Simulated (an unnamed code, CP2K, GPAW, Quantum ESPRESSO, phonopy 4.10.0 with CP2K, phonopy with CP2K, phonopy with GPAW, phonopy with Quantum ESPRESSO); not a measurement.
# NaBeBr3 (Pm-3m): zone-centre modes from displaced atoms, part 2 of 2

Aim: the zone-centre modes of NaBeBr3 (Pm-3m) from the forces on displaced atoms, in more than one program.

Quantum ESPRESSO 7.5; DFT PBEsol, plane waves, GBRV ultrasoft pseudopotentials (first level; the others are named where they enter).

So far, highest optical zone-centre mode (no LO-TO term) (cm⁻¹): step 5 (from forces to phonons, Quantum ESPRESSO PBEsol (own cell)) 129; step 7 (force constants by phonopy, GPAW LDA szp(dzp)) 126.

The structure was built from a prototype and need not be the compound's stable phase.

### Step 10. From forces to phonons, CP2K GFN1-xTB

Contents of phonons.py:

```python
import numpy as np
import phonopy

ph = phonopy.load('phonopy_disp.yaml', produce_fc=False, is_nac=False)
f = np.load('forces.npy')
ph.forces = f - f.mean(axis=1, keepdims=True)
ph.produce_force_constants()
ph.symmetrize_force_constants()
ph.run_qpoints([[0, 0, 0]])
print('THz', np.round(ph.qpoints.frequencies[0], 3))
ph.set_irreps([0, 0, 0], degeneracy_tolerance=0.05)
ph.show_irreps()
```

The run is started by

```sh
python phonons.py
```

Worked out from the results:

| Quantity | Value |
| --- | --- |
| highest optical zone-centre mode (no LO-TO term) | 166.6 cm⁻¹ |
| lowest optical zone-centre mode | -147.9 cm⁻¹ |

No LO-TO term; unit eigenvectors of the mass-weighted matrix. The modes at Γ (shares of kinetic energy by element, %) (negative means imaginary):

```
mode  frequency (cm⁻¹)  symmetry  Na %  Be %  Br %
   1            -147.9       T1u    11    80     9
   2            -147.9       T1u    11    80     9
   3            -147.9       T1u    11    80     9
   4             -82.4       T1u    80    16     4
   5             -82.4       T1u    80    16     4
   6             -82.4       T1u    80    16     4
   7               0.0       T1u     8     3    88
   8               0.0       T1u     8     3    88
   9               0.0       T1u     8     3    88
  10              62.9       T2u     0     0   100
  11              62.9       T2u     0     0   100
  12              62.9       T2u     0     0   100
  13             166.6       T1u     0     1    99
  14             166.6       T1u     0     1    99
  15             166.6       T1u     0     1    99
```

Displacements in mode 1 (-147.9 cm⁻¹), the largest set to 1:
```
Na1  0.00  0.23  0.01
Be2  0.00  1.00  0.04
Br3  0.00 -0.08  0.00
Br4  0.00 -0.03  0.00
Br5  0.00 -0.08  0.00
```

Displacements in mode 14 (166.6 cm⁻¹), the largest set to 1:
```
Na1  0.00 -0.07  0.04
Be2  0.00 -0.36  0.18
Br3  0.00 -0.47 -0.49
Br4  0.00  1.00  0.23
Br5  0.00 -0.47  0.23
```

The highest optical mode goes from 129 cm⁻¹ in the first level to 167 cm⁻¹ in the same cell, which was relaxed with PBEsol and not with GFN1-xTB.

### Step 11. The two compared: Quantum ESPRESSO PBEsol GBRV ultrasoft 45 (own cell) and CP2K GFN1-xTB

Numbers from this step:

* root-mean-square difference: 68.15 cm⁻¹
* largest difference: 122.8 cm⁻¹

Optical modes, paired by symmetry label. Frequencies side by side, by row:

```
q (reciprocal lattice)  mode  Quantum ESPRESSO PBEsol GBRV ultrasoft 45 (own cell) (cm⁻¹)  CP2K GFN1-xTB (cm⁻¹)
                 0 0 0     1                                                       -270.8                -147.9
                 0 0 0     2                                                       -270.8                -147.9
                 0 0 0     3                                                       -270.8                -147.9
                 0 0 0     4                                                       -43.61                -82.42
                 0 0 0     5                                                       -43.61                -82.42
                 0 0 0     6                                                       -43.61                -82.42
                 0 0 0    10                                                        39.75                  62.9
                 0 0 0    11                                                        39.75                  62.9
                 0 0 0    12                                                        39.75                  62.9
                 0 0 0    13                                                        128.5                 166.6
                 0 0 0    14                                                        128.5                 166.6
                 0 0 0    15                                                        128.5                 166.6
```

The largest difference on the solved modes is 122.8 cm⁻¹, 45 % of the first level's largest frequency in size, on a mode that goes from 271i to 148i cm⁻¹.

### Step 12. All levels side by side

Results are set side by side.

Optical modes at the zone centre, no LO-TO term. Levels:

```
                                               level  volume (Å³/atom)  highest (cm⁻¹)  median (cm⁻¹)  lowest optical (cm⁻¹)  imaginary modes
Quantum ESPRESSO PBEsol GBRV ultrasoft 45 (own cell)             23.28           128.5           -1.9                 -270.8                6
                                   GPAW LDA szp(dzp)             23.28           125.9          -55.8                 -266.3                9
                                       CP2K GFN1-xTB             23.28           166.6           -9.8                 -147.9                6
```

The highest mode spans 125.9 to 166.6 cm⁻¹ over the rows.

### Step 13. Summary of results

```json
{
  "space group after relaxation": "Pm-3m",
  "highest and lowest optical mode, Quantum ESPRESSO PBEsol GBRV ultrasoft 45 (own cell)": "128 and -271 cm⁻¹",
  "highest and lowest optical mode, GPAW LDA szp(dzp)": "126 and -266 cm⁻¹",
  "highest and lowest optical mode, CP2K GFN1-xTB": "167 and -148 cm⁻¹",
  "highest optical zone-centre mode (no LO-TO term) (first level)": "128.5 cm⁻¹"
}
```

In words: With Quantum ESPRESSO PBEsol the optical modes of NaBeBr3 at the zone centre run from 271i to 129 cm⁻¹, so the structure is a saddle point at this level. Without the LO-TO term the highest polar mode is the transverse one. In the first level's cell, GPAW LDA szp(dzp) misses Quantum ESPRESSO PBEsol GBRV ultrasoft 45 by 16 %, and CP2K GFN1-xTB, the farthest, misses it by 25 % of its largest frequency in size (root mean square). GPAW LDA szp(dzp) and CP2K GFN1-xTB stand 30 % apart by the same measure. Imaginary modes count as negative numbers here; near zero a small change of the force constants moves a frequency far, so these shares overstate differences in soft modes and another measure could rank the levels otherwise. The forces of GPAW LDA szp(dzp) don't sum to zero, a ripple of the grid, which takes part in the differences above. Every level has imaginary modes at the zone centre, so this structure is a saddle point. No LO-TO term was added to the displaced-cell results, so polar modes near Γ lack their splitting. Fitted and semiempirical models are trusted only near the systems that they were fitted to. These are harmonic frequencies at zero temperature: anharmonic shifts and linewidths and thermal expansion are left out. The unnamed code's run uses PAW files made for PBE under another functional. The structure is a hypothetical one, built on a prototype.

Simulated data, not a measurement (program: phonopy 4.10.0 with CP2K).

Measured cost of this study's runs, whether or not they are used above (NaBeBr3, 5 atoms), all on 4 threads of Arm Neoverse V1, shared host:

| program | run | level | k-mesh | cutoff | supercell | wall time |
| --- | --- | --- | --- | --- | --- | --- |
| unnamed code | SCF | PBEsol | 4×4×4 | 420 eV | – | 0.68 s |

[Host names and launcher messages were left out of these logs when they were recorded.]

[Logs are printed without paths, hosts, clocks, repeated set-up lines and the standing remarks that a program may print on its own settings, such as how far it seeks lower states.]

[Hosts, paths, dates, database ids (printed as entryN), source tags and the programs' standing remarks are cut or masked in the printed files.]
